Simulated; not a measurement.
# Scatterers in a linear Hf chain, part 2 of 5

Which defect blocks the current most, and in which spin?

DFT PBE, plane waves, PAW; relaxation of a chain's period (the session's first sound run).

So far, absolute moment (μB): step 2 (relaxing the period) 0.169.

## Step 3: The perfect wire

This step: DFT PBE, plane waves, PAW; channels and complex bands of a perfect chain.

At the relaxed period the Bloch states of the perfect chain are found at each energy: those that move forward count the open channels, and those that decay describe how a disturbance dies away inside the wire itself. An energy step of 0.035 eV is under the 0.039 eV that the program asks for its thermal average at 300 K.

input.yaml reads:

```yaml
crystal:
  lattice:
    - [7.5, 0.0, 0.0]
    - [0.0, 7.5, 0.0]
    - [0.0, 0.0, 2.6002425072]
  atoms:
    - { symbol: Hf, position: [0.5, 0.5, 0.0], spin: 0.06 }
magnetization:
  spin_polarized: true
kpoints:
  mp_grid: { grid: [1, 1, 31] }
scf:
  occupations: { method: fermi_dirac, width: 0.05 }
hamiltonian:
  xc: pbe
output:
  transmission:
    e_range: [-2, 2]
    de: 0.035
    kmesh: [1, 1]
    reduced_basis: true
    leads: [[0, 0]]
```

Command:

```sh
> dft run input.yaml --threads 4 --pin off --max-ram 8192MiB --backend cpu --events-out ev --progress --plain --runs-dir out
```

Numbers of over 12 decimals in the logs are rounded to 6 here.

Output:

```text
[...]
Crystal: 1 atoms, lattice volume = 146.264 Å³
Basis set: ecut = 420 eV, 2873 PW (Γ)
Bands: 18, of which v1, the nominal top of the filled ones, is band 13 counted from 1 (12 counted from 0)
Symmetry: 16 space group operations
[...]
k-points: 16 of 31
[...]
Starting moments: Σ|m| = 0.06 μB on 1 of 1 site
[...]
SCF iter   1: F=—  HF=-15717.082334 eV  |F-HF|=—  |Δ(HF+E_count)|=         —  Δρ=1.50e-2 (↑1.49e-2 ↓1.50e-2)  dr2=2.18e0  dr2_m=1.96e-4  M=0.026 μB ∫|m|=0.026 μB  β_m=0.30  ethr=3.10e-3  ⟨swp⟩=5.8  Hψ=2569  notcnv=0
[...]
SCF iter  18: F=-15717.178241 eV  HF=-15717.178241 eV  |F-HF|=5.46e-12  |Δ(HF+E_count)|=  1.13e-10  Δρ=3.53e-8 (↑2.97e-8 ↓3.53e-8)  dr2=2.69e-13  dr2_m=1.38e-12  M=0.215 μB ∫|m|=0.215 μB  ethr=1.00e-12  ⟨swp⟩=2.2  Hψ=1517  notcnv=0
SCF 1 converged in 18 iterations: F = -15717.178241 eV  dr2 = 2.69e-13
[...]
the search or the solves at the SCF's close seem to have found levels that the self-consistency loop had missed (the run counts 2). By its estimate they hold under 1e-12 electrons; where the run keeps them, the occupations were computed again with them
transmission: 8 of 48 steps passed
transmission: 12 of 48 steps passed
[...]
transmission: 48 of 48 steps passed
SCF converged after 18 iterations
Magnetization: 0.2151 μB (13.1075 up, 12.8925 down)
Absolute magnetization: 0.2160 μB (∫|ρ↑−ρ↓|, with the PAW one-centre terms)
[...]
Per-site moments (μB) at R_I (Å): [(0.076378, 1.072600)]
Free energy (F): -15717.178241 eV
[...]
Internal energy: -15717.156991 eV  (E = F + TS)
E sigma→0 (E₀):  -15717.167616 eV
Entropy (-TS):   -0.021250 eV (-21.250 meV/atom)
Fermi energy:    0.353833 eV
[...]
--- Band table (eV; the first three rows and the last of 32) ---
  k-point 0 ↑: bands = [... 9 lower, -12.1562, -11.9464, -3.5720, -0.7210, 0.2671, 0.4974, 1.4653, 1.4653, ... 1 higher]
  k-point 1 ↑: bands = [... 9 lower, -12.1549, -11.9497, -3.5144, -0.6790, 0.2839, 0.5136, 1.4603, 1.4603, ... 1 higher]
  k-point 2 ↑: bands = [... 9 lower, -12.1510, -11.9592, -3.3461, -0.5508, 0.3339, 0.5619, 1.4415, 1.4415, ... 1 higher]
  k-point 15 ↓: bands = [... 9 lower, -11.9997, -11.9997, -1.0035, -1.0035, 2.0063, 2.6561, 2.6995, 3.9509, ... 1 higher]
--- Transmission ---
  basis      : 497 plane waves across, 4 finite elements along
  points     : 1, standing for a mesh of 1 x 1
  filling    : by the input's occupations and mesh, since the crystals that have channels conduct as metals do. If one of these is a semiconductor, that mesh has misplaced its level
  energies   : 115 from -2.000000 to 1.990000 eV about the Fermi level, 0.035000 eV apart; the leads are filled to 0.000000 eV, and channels, transmission and decay are at -0.005000 eV
  crystal 0  : Hf1, at the sites [0, 0], period 2.6002 Å: whole cells are its period
    offset         : up to 0.0000 Å between an atom of the period and one for which it stands
    filled         : 11.8 meV over the level at which it is neutral
    channels       : 5.000000e0 up, 4.000000e0 down
    conductance    : 6.1811e14 S/m² at 300 K; may be off by some 0.0 % by where its bands' edges are placed, 0.2 % from the distance to neutral
```

Wall time 14 s (4 threads of AMD EPYC 9R45, shared host); peak memory 0.64 GiB; 48 s of CPU time.

Reading the cycles: dr2 is the Hartree energy of the density residual (eV), the measure of convergence; HF is the Harris–Foulkes estimate of the energy, which meets the free energy F at convergence.

This step gave:

```yaml
energy_at_zero_smearing: -15717.1676 eV
total_moment: 0.2151 μB
absolute_moment: 0.2160 μB
channels_at_the_energy_nearest_the_fermi_level_spin_up: 5
channels_at_the_energy_nearest_the_fermi_level_spin_down: 4
conductance_of_the_lead_as_this_run_defines_it: 4.487 G₀
band_gap: 0 eV
```

The open channels of the lead by energy, zero at the Fermi level:

| energy (eV) | spin up | spin down |
| --- | --- | --- |
| -2.000 | 1 | 1 |
| -1.895 | 1 | 1 |
| -1.790 | 1 | 1 |
| -1.685 | 1 | 1 |
| -1.615 | 1 | 1 |
| -1.510 | 1 | 1 |
| -1.405 | 3 | 1 |
| -1.300 | 3 | 3 |
| -1.195 | 3 | 3 |
| -1.090 | 3 | 3 |
| -0.985 | 4 | 3 |
| -0.915 | 4 | 4 |
| -0.810 | 4 | 4 |
| -0.705 | 4 | 4 |
| -0.600 | 4 | 4 |
| -0.495 | 4 | 4 |
| -0.390 | 4 | 4 |
| -0.285 | 4 | 4 |
| -0.215 | 4 | 4 |
| -0.110 | 4 | 4 |
| -0.005 | 5 | 4 |
| 0.100 | 5 | 4 |
| 0.205 | 6 | 5 |
| 0.310 | 6 | 6 |
| 0.415 | 6 | 6 |
| 0.485 | 6 | 6 |
| 0.590 | 6 | 6 |
| 0.695 | 6 | 6 |
| 0.800 | 6 | 6 |
| 0.905 | 6 | 6 |
| 1.010 | 6 | 6 |
| 1.115 | 4 | 6 |
| 1.185 | 4 | 6 |
| 1.290 | 4 | 4 |
| 1.395 | 4 | 4 |
| 1.500 | 4 | 4 |
| 1.605 | 3 | 4 |
| 1.710 | 3 | 3 |
| 1.815 | 3 | 3 |
| 1.885 | 3 | 3 |

Spin up; the slowest values at each energy, most degenerate partners merged, listed up to 1.5 1/Å. The Im kz of the slowest decaying states by energy, zero at the Fermi level:

| energy (eV) | decay 1 (Å⁻¹) | decay 2 (Å⁻¹) | decay 3 (Å⁻¹) | decay 4 (Å⁻¹) |
| --- | --- | --- | --- | --- |
| -2.000 | 0.320 | 0.386 | 0.792 | 0.846 |
| -1.790 | 0.253 | 0.335 | 0.750 | 0.806 |
| -1.615 | 0.178 | 0.288 | 0.713 | 0.772 |
| -1.405 | 0.223 | 0.665 | 0.728 | 0.995 |
| -1.195 | 0.133 | 0.613 | 0.680 | 0.964 |
| -0.985 | 0.555 | 0.628 | 0.932 | 1.05 |
| -0.810 | 0.500 | 0.580 | 0.904 | 1.03 |
| -0.600 | 0.424 | 0.515 | 0.869 | 1.00 |
| -0.390 | 0.328 | 0.439 | 0.832 | 0.976 |
| -0.215 | 0.215 | 0.362 | 0.800 | 0.952 |
| -0.005 | 0.235 | 0.758 | 0.922 | 1.14 |
| 0.205 | 0.712 | 0.891 | 1.11 | 1.25 |
| 0.415 | 0.660 | 0.859 | 1.09 | 1.23 |
| 0.590 | 0.611 | 0.832 | 1.06 | 1.21 |
| 0.800 | 0.538 | 0.797 | 1.03 | 1.18 |
| 1.010 | 0.431 | 0.761 | 1.01 | 1.16 |
| 1.185 | 0.267 | 0.729 | 0.981 | 1.14 |
| 1.395 | 0.327 | 0.689 | 0.950 | 1.11 |
| 1.605 | 0.0631 | 0.352 | 0.647 | 0.918 |
| 1.815 | 0.106 | 0.363 | 0.601 | 0.884 |

Spin down; the slowest values at each energy, most degenerate partners merged, listed up to 1.5 1/Å. Im kz of the slowest decaying states against energy, zero at the Fermi level:

| energy (eV) | decay 1 (Å⁻¹) | decay 2 (Å⁻¹) | decay 3 (Å⁻¹) | decay 4 (Å⁻¹) |
| --- | --- | --- | --- | --- |
| -2.000 | 0.341 | 0.415 | 0.832 | 0.856 |
| -1.790 | 0.281 | 0.366 | 0.793 | 0.818 |
| -1.615 | 0.217 | 0.322 | 0.759 | 0.784 |
| -1.405 | 0.0870 | 0.261 | 0.715 | 0.741 |
| -1.195 | 0.187 | 0.668 | 0.694 | 0.980 |
| -0.985 | 0.0536 | 0.616 | 0.643 | 0.949 |
| -0.810 | 0.568 | 0.597 | 0.922 | 1.04 |
| -0.600 | 0.504 | 0.535 | 0.888 | 1.01 |
| -0.390 | 0.429 | 0.463 | 0.852 | 0.983 |
| -0.215 | 0.353 | 0.391 | 0.820 | 0.959 |
| -0.005 | 0.228 | 0.280 | 0.780 | 0.930 |
| 0.205 | 0.0281 | 0.737 | 0.899 | 1.12 |
| 0.415 | 0.688 | 0.868 | 1.10 | 1.23 |
| 0.590 | 0.644 | 0.840 | 1.08 | 1.22 |
| 0.800 | 0.581 | 0.806 | 1.05 | 1.19 |
| 1.010 | 0.498 | 0.770 | 1.02 | 1.17 |
| 1.185 | 0.384 | 0.739 | 0.995 | 1.15 |
| 1.395 | 0.301 | 0.700 | 0.964 | 1.12 |
| 1.605 | 0.339 | 0.658 | 0.933 | 1.10 |
| 1.815 | 0.0696 | 0.356 | 0.613 | 0.900 |

By hand: the program gives 6.1811 × 10^14 S/m² over the cell's cross-section of 56.25 Å² = 5.625 × 10^-19 m², so one cell conducts 3.477 × 10^-4 S. Divided by G0 = 2e²/h = 7.748 × 10^-5 S this is 4.49 G0, a resistance of 2.88 kΩ.

At the computed energy nearest the Fermi level there are 5 spin-up and 4 spin-down channels, and the thermal average gives 4.49 G₀.

## Step 4: The open system, 12 atoms

This step: DFT PBE, plane waves, PAW; transmission of a junction in a chain.

System of this step: linear Hf chain, one atom moved sideways, not relaxed. The cell holds 12 atoms: 12 Hf. Cell: a = 7.500 Å, b = 7.500 Å, c = 31.203 Å, α = 90.0°, β = 90.0°, γ = 90.0°. Regions: held atoms, 8 atoms (8 Hf); free atoms, 4 atoms (4 Hf). Vacuum lies along a and b. The structure's axis is c.

The cell is now read as a scatterer between two semi-infinite leads, named by two sites one period apart. The scattering states in its self-consistent potential are matched to the leads' states at each energy. One point across is taken, as for a wire in vacuum.

input.yaml reads:

```yaml
crystal:
  lattice:
    - [7.5, 0.0, 0.0]
    - [0.0, 7.5, 0.0]
    - [0.0, 0.0, 31.2029100866]
  atoms:
    - { symbol: Hf, position: [0.5, 0.5, 0.0], spin: 0.06 }
    - { symbol: Hf, position: [0.5, 0.5, 0.083333333], spin: 0.06 }
    - { symbol: Hf, position: [0.5, 0.5, 0.166666667], spin: 0.06 }
    - { symbol: Hf, position: [0.5, 0.5, 0.25], spin: 0.06 }
    - { symbol: Hf, position: [0.5, 0.5, 0.333333333], spin: 0.06 }
    - { symbol: Hf, position: [0.5, 0.5, 0.416666667], spin: 0.06 }
    - { symbol: Hf, position: [0.66, 0.5, 0.5], spin: 0.06 }
    - { symbol: Hf, position: [0.5, 0.5, 0.583333333], spin: 0.06 }
    - { symbol: Hf, position: [0.5, 0.5, 0.666666667], spin: 0.06 }
    - { symbol: Hf, position: [0.5, 0.5, 0.75], spin: 0.06 }
    - { symbol: Hf, position: [0.5, 0.5, 0.833333333], spin: 0.06 }
    - { symbol: Hf, position: [0.5, 0.5, 0.916666667], spin: 0.06 }
magnetization:
  spin_polarized: true
kpoints:
  mp_grid: { grid: [1, 1, 4] }
scf:
  occupations: { method: fermi_dirac, width: 0.05 }
hamiltonian:
  xc: pbe
output:
  transmission:
    e_range: [-2, 2]
    de: 0.035
    kmesh: [1, 1]
    reduced_basis: true
    leads: [[11, 0]]
  dos: { projected: true, e_range: [-4, 3] }
  write_potential: true
  write_density: true
  volumetric_format: npy
  elf: true
```

Output:

```text
[...]
Crystal: 12 atoms, lattice volume = 1755.164 Å³
Basis set: ecut = 420 eV, 34361 PW (Γ)
Bands: 188, of which v1, the nominal top of the filled ones, is band 156 counted from 1 (155 counted from 0)
Symmetry: 4 space group operations
[...]
k-points: 3 of 4
[...]
Starting moments: Σ|m| = 0.72 μB on 12 of 12 sites
[...]
SCF iter   1: F=—  HF=-188605.018137 eV  |F-HF|=—  |Δ(HF+E_count)|=         —  Δρ=1.47e-2 (↑1.45e-2 ↓1.47e-2)  dr2=2.67e1  dr2_m=2.82e-3  M=0.244 μB ∫|m|=0.245 μB  β_m=0.30  ethr=3.10e-3  ⟨swp⟩=6.3  Hψ=4046  notcnv=0
[...]
SCF iter  40: F=-188605.953440 eV  HF=-188605.953440 eV  |F-HF|=3.49e-10  |Δ(HF+E_count)|=   1.71e-8  Δρ=2.14e-7 (↑2.14e-7 ↓2.14e-7)  dr2=2.20e-9  dr2_m=6.09e-10  M=3.430 μB ∫|m|=4.708 μB  ethr=1.00e-12  ⟨swp⟩=4.0  Hψ=3300  notcnv=0
SCF 1 converged in 40 iterations: F = -188605.953440 eV  dr2 = 2.20e-9
[...]
transmission: 80 of 480 steps passed
transmission: 120 of 480 steps passed
[...]
transmission: 480 of 480 steps passed
WARN: The output density's exchange-correlation potential varies sharply where the density is thin. Do not read a vacuum level from v_tot or v_xc, or from such a field of the output density. On a cell that repeats whose density bears no net charge and no dipole along the vacuum's axis use v_es (v_loc + v_h of the components); under efield.dipole_correction with no amplitude use v_es + v_field, which holds any externa [...]
SCF converged after 40 iterations
Magnetization: 3.4295 μB (157.7148 up, 154.2852 down)
Absolute magnetization: 4.7400 μB (∫|ρ↑−ρ↓|, with the PAW one-centre terms)
[...]
Per-site moments (μB) at R_I (Å): [(-0.00498044, 1.072600), (0.131036, 1.072600), (0.036601, 1.072600), (0.078938, 1.072600), (-0.015783, 1.072600), (0.116301, 1.072600), (0.723871, 1.181311), (0.116301, 1.072600), (-0.015783, 1.072600), (0.078938, 1.072600), (0.036601, 1.072600), (0.131036, 1.072600)]
Free energy (F): -188605.953440 eV
[...]
Internal energy: -188605.709384 eV  (E = F + TS)
E sigma→0 (E₀):  -188605.831412 eV
Entropy (-TS):   -0.244055 eV (-20.338 meV/atom)
Fermi energy:    0.364023 eV
[...]
--- Band table (eV; the first three rows and the last of 6) ---
  k-point 0 ↑: bands = [... 152 lower, -0.0838, -0.0037, 0.0740, 0.2196, 0.2649, 0.3253, 0.3902, 0.4307, ... 28 higher]
  k-point 1 ↑: bands = [... 152 lower, -0.0538, 0.0959, 0.1580, 0.2131, 0.3011, 0.3369, 0.4179, 0.4910, ... 28 higher]
  k-point 2 ↑: bands = [... 152 lower, -0.0078, 0.0225, 0.2237, 0.3182, 0.3194, 0.3761, 0.4631, 0.5114, ... 28 higher]
  k-point 2 ↓: bands = [... 152 lower, 0.1179, 0.4544, 0.4650, 0.4959, 0.5386, 0.5911, 0.6182, 0.6541, ... 28 higher]
--- Transmission ---
  basis      : 497 plane waves across, 40 finite elements along
  points     : 1, standing for a mesh of 1 x 1
[...]
crystal 0  : Hf1, at the sites [11, 0], period 2.6002 Å, over 28.60 Å; its Hamiltonian steps by up to 85.9 meV: too much for a lead, lay more layers or, if its atoms are ordered, name the step of that order
[...]
filled         : 14.3 meV under the level at which it is neutral
    channels       : 5.000000e0 up, 4.000000e0 down
[...]
junction   : crystal 0 to crystal 0, 0.60 to 29.20 Å
    transmission   : 2.891253e0 up, 2.159177e0 down
    error estimate : 6.934503e-4 up, 4.953947e-4 down from the reduction of the transverse basis, at the most 9.355511e-3 at 1.185000 eV
    conductance    : 3.4860e14 S/m² at 300 K (3.4926e14 on every other energy)
    error estimate : 0.2 % from the energy spacing and 0.0 % from band edges of the leads and from resonances (wavevectors taken as independent; lower de), 0.0 % from the reduction of the transverse basis, 14.8 % from the steps of its leads' Hamiltonians or their offsets (lay more layers), 1.3 % from the distance to neutral
    resistance     : 1.2180e-3 Ω µm² beyond half of each lead's own
```

Wall time 2.8 min (4 threads); peak memory 5.5 GiB.

This step gave:

* energy at zero smearing: -188605.8314 eV
* total moment: 3.430 μB
* absolute moment: 4.740 μB
* transmission at the energy nearest the Fermi level, spin up: 2.891
* transmission at the energy nearest the Fermi level, spin down: 2.159
* step of the lead's Hamiltonian: 85.9 meV
* conductance of the junction: 2.531 G₀

Table of transmission by energy, zero at the Fermi level:

| energy (eV) | spin up | spin down |
| --- | --- | --- |
| -2.000 | 0.968 | 0.914 |
| -1.790 | 0.999 | 0.946 |
| -1.615 | 0.993 | 0.981 |
| -1.405 | 1.01 | 1.000 |
| -1.195 | 1.10 | 1.04 |
| -0.985 | 1.84 | 1.08 |
| -0.810 | 2.59 | 1.19 |
| -0.600 | 3.69 | 1.43 |
| -0.565 | 3.73 | 1.47 |
| -0.390 | 3.49 | 1.66 |
| -0.215 | 3.17 | 1.84 |
| -0.005 | 2.89 | 2.16 |
| 0.205 | 3.69 | 3.53 |
| 0.415 | 4.12 | 3.87 |
| 0.590 | 3.82 | 4.11 |
| 0.660 | 4.24 | 4.21 |
| 0.800 | 3.85 | 4.26 |
| 0.905 | 3.51 | 4.30 |
| 1.010 | 3.38 | 4.22 |
| 1.185 | 2.99 | 3.97 |
| 1.395 | 2.07 | 2.67 |
| 1.605 | 1.42 | 2.54 |
| 1.815 | 1.27 | 2.89 |

The open channels of the lead by energy, zero at the Fermi level:

| energy (eV) | spin up | spin down |
| --- | --- | --- |
| -2.00 | 1 | 1 |
| -1.90 | 1 | 1 |
| -1.79 | 1 | 1 |
| -1.69 | 1 | 1 |
| -1.58 | 1 | 1 |
| -1.48 | 1 | 1 |
| -1.37 | 3 | 2 |
| -1.23 | 3 | 3 |
| -1.12 | 3 | 3 |
| -1.02 | 4 | 3 |
| -0.92 | 4 | 4 |
| -0.81 | 4 | 4 |
| -0.70 | 4 | 4 |
| -0.60 | 4 | 4 |
| -0.49 | 4 | 4 |
| -0.39 | 4 | 4 |
| -0.28 | 4 | 4 |
| -0.18 | 4 | 4 |
| -0.07 | 4 | 4 |
| -0.01 | 5 | 4 |
| 0.07 | 5 | 4 |
| 0.17 | 5 | 5 |
| 0.28 | 6 | 6 |
| 0.38 | 6 | 6 |
| 0.48 | 6 | 6 |
| 0.59 | 6 | 6 |
| 0.69 | 6 | 6 |
| 0.80 | 6 | 6 |
| 0.91 | 6 | 6 |
| 1.01 | 6 | 6 |
| 1.11 | 6 | 6 |
| 1.22 | 4 | 4 |
| 1.36 | 4 | 4 |
| 1.47 | 4 | 4 |
| 1.57 | 3 | 4 |
| 1.68 | 3 | 3 |
| 1.78 | 3 | 3 |
| 1.89 | 3 | 3 |
| 1.99 | 3 | 3 |

Projected DOS an atom over height of the atomic layer and energy from the Fermi level. Layers: Hf Hf Hf Hf Hf Hf Hf Hf Hf Hf Hf Hf (hydrogen named only where alone); broadened by a Gaussian of 0.15 eV, since few k-points sample the long cell.

Ten even steps from '_' (0.22 states/eV) to '@' (3.89 states/eV), each cell a mean:
```
==------::--==--::------
++****++++**@@**++++****
****####**%%@@%%**####**
%%########@@%%@@########
@@@@##@@@@%%%%%%@@@@##@@
%%@@%%@@####%%####@@%%@@
====++==--++**++--==++==
==--------++**++--------
--====--++******++--====
++++==++##++==++##++==++
++++++****--::--****++++
====++==--..__..--==++==
........__________......
________________________
________________________
________________________
________________________
________________________
________________________
________________________
__......................
........__________......
```
Columns: height of the atomic layer (Å) from 0 to 28.6; rows upwards: energy from the Fermi level (eV) from -3.98 to 1.47.

Site moment by atom:

| atom | site moment (μB) |
| --- | --- |
| Hf1 | -0.005 |
| Hf2 | 0.131 |
| Hf3 | 0.037 |
| Hf4 | 0.079 |
| Hf5 | -0.016 |
| Hf6 | 0.116 |
| Hf7 | 0.724 |
| Hf8 | 0.116 |
| Hf9 | -0.016 |
| Hf10 | 0.079 |
| Hf11 | 0.037 |
| Hf12 | 0.131 |

Spin density in the ca plane at fractional y = 0.500, with atoms of Hf within 0.2 Å of it.

Values in units of 1e-2 e/Å³, 11 rows by 16 columns, each cell a mean:
```
 0.1  0.1  0.1  0.1  0.0  0.0  0.0  0.0  0.0  0.0  0.0  0.0  0.0  0.0  0.0  0.0
 1.1  0.7  0.4  0.3  0.1  0.0  0.0  0.0  0.0  0.0  0.1  0.1  0.1  0.1  0.1  0.1
 7.2  4.2  1.6  1.0  0.3  0.1  0.1  0.2  0.1  0.0  0.2  0.4  0.3  0.3  0.3  0.3
 9.2  8.6  3.2  2.3  0.6  0.3  0.3  0.8  0.6 -0.3  0.8  1.5  0.7  1.3  0.7  0.8
 6.1  6.2  1.3  1.5 -0.1  0.8 -0.6  1.2  1.6 -0.1  1.2  1.7  1.2  2.7  0.9  0.5
 3.8  3.4  1.8  2.8 -0.7 -0.4 -1.1  0.2  0.9  0.7  1.1  0.7  1.2  2.0  0.7 -0.7
 1.3  1.3  1.3  1.8 -1.6 -0.5  1.3  0.8  1.7  0.6  2.3  1.0  1.4  2.8  0.7  0.9
 0.3  0.3  0.5  0.3 -1.0 -0.7  0.4  0.6  0.7  0.5  1.2  0.9  0.8  0.9  0.4  0.6
 0.1  0.1  0.1  0.0 -0.3 -0.2  0.1  0.2  0.2  0.2  0.4  0.3  0.2  0.2  0.2  0.2
 0.0  0.0  0.0  0.0 -0.1 -0.1  0.0  0.0  0.1  0.1  0.1  0.1  0.1  0.1  0.0  0.1
 0.0  0.0  0.0  0.0  0.0  0.0  0.0  0.0  0.0  0.0  0.0  0.0  0.0  0.0  0.0  0.0
```
Columns run along c (16.0 Å, from fractional 0.49 to 1.00 of the cell), rows up along a (7.5 Å). Atoms in or near the plane, at fractional coordinates: Hf at (0.50, 0.66), Hf at (0.58, 0.50), Hf at (0.67, 0.50), Hf at (0.75, 0.50), Hf at (0.83, 0.50), Hf at (0.92, 0.50).

Valence density in the ca plane at fractional y = 0.500, with atoms of Hf within 0.2 Å of it. It is the smooth field of the valence electrons, not physical close to the nuclei.

Values in e/Å³, 11 rows by 16 columns, each cell a mean:
```
 0  0  0  0  0  0  0  0  0  0  0  0  0  0  0  0
 0  0  0  0  0  0  0  0  0  0  0  0  0  0  0  0
 4  1  0  0  0  0  0  0  0  0  0  0  0  0  0  0
21  3  0  0  0  0  0  0  0  0  0  0  0  0  0  0
 7  1  3  6  1  7  2  2  7  1  5  4  1  8  1  4
 0  0  8 17  1 18  6  4 20  1 14 10  2 21  2 10
 0  0  1  3  0  3  1  1  3  0  2  2  1  3  1  2
 0  0  0  0  0  0  0  0  0  0  0  0  0  0  0  0
 0  0  0  0  0  0  0  0  0  0  0  0  0  0  0  0
 0  0  0  0  0  0  0  0  0  0  0  0  0  0  0  0
 0  0  0  0  0  0  0  0  0  0  0  0  0  0  0  0
```
Columns run along c (16.0 Å, from fractional 0.49 to 1.00 of the cell), rows up along a (7.5 Å). Atoms in or near the plane, at fractional coordinates: Hf at (0.50, 0.66), Hf at (0.58, 0.50), Hf at (0.67, 0.50), Hf at (0.75, 0.50), Hf at (0.83, 0.50), Hf at (0.92, 0.50).

ELF in the ca plane at fractional y = 0.500, with atoms of Hf within 0.2 Å of it. It is the smooth field of the valence electrons, not physical close to the nuclei.

Values, 11 rows by 16 columns, each cell a mean:
```
0.24 0.21 0.17 0.11 0.05 0.05 0.04 0.04 0.06 0.04 0.06 0.06 0.04 0.07 0.05 0.06
0.15 0.22 0.39 0.26 0.24 0.11 0.16 0.20 0.14 0.23 0.16 0.18 0.22 0.15 0.25 0.18
0.57 0.31 0.51 0.35 0.54 0.19 0.37 0.44 0.20 0.53 0.26 0.33 0.49 0.20 0.51 0.34
0.82 0.47 0.36 0.21 0.54 0.17 0.35 0.40 0.16 0.50 0.22 0.28 0.46 0.15 0.46 0.29
0.64 0.36 0.46 0.61 0.34 0.65 0.47 0.43 0.67 0.34 0.59 0.53 0.38 0.69 0.38 0.52
0.23 0.37 0.59 0.76 0.31 0.78 0.54 0.48 0.80 0.33 0.71 0.64 0.39 0.82 0.41 0.62
0.40 0.44 0.35 0.48 0.35 0.49 0.41 0.39 0.50 0.37 0.46 0.42 0.38 0.52 0.38 0.42
0.29 0.31 0.13 0.23 0.54 0.15 0.37 0.43 0.15 0.56 0.25 0.29 0.51 0.14 0.50 0.31
0.13 0.11 0.13 0.34 0.48 0.18 0.32 0.39 0.21 0.48 0.28 0.29 0.43 0.20 0.45 0.31
0.04 0.02 0.05 0.15 0.16 0.10 0.12 0.14 0.12 0.16 0.14 0.12 0.15 0.12 0.16 0.13
0.12 0.06 0.03 0.04 0.02 0.04 0.03 0.03 0.05 0.03 0.05 0.05 0.03 0.06 0.03 0.04
```
Columns run along c (16.0 Å, from fractional 0.49 to 1.00 of the cell), rows up along a (7.5 Å). Atoms in or near the plane, at fractional coordinates: Hf at (0.50, 0.66), Hf at (0.58, 0.50), Hf at (0.67, 0.50), Hf at (0.75, 0.50), Hf at (0.83, 0.50), Hf at (0.92, 0.50).

By hand: the program gives 3.4860 × 10^14 S/m² over the cell's cross-section of 56.25 Å² = 5.625 × 10^-19 m², so one cell conducts 1.961 × 10^-4 S. Divided by G0 = 2e²/h = 7.748 × 10^-5 S this is 2.53 G0, a resistance of 5.10 kΩ.

The conductance is 2.53 G₀, with 5 spin-up and 4 spin-down channels open in the lead. The lead's Hamiltonian steps by 85.9 meV, which the program calls too much for a lead. The largest term of the program's error estimate is 15 %.

[end of part 2 of 5]

[Logs are printed without paths, hosts, clocks, repeated set-up lines and the standing remarks that a program may print on its own settings, such as how far it seeks lower states.]

[Hosts, paths, dates, database ids (printed as entryN), source tags and the programs' standing remarks are cut or masked in the printed files.]
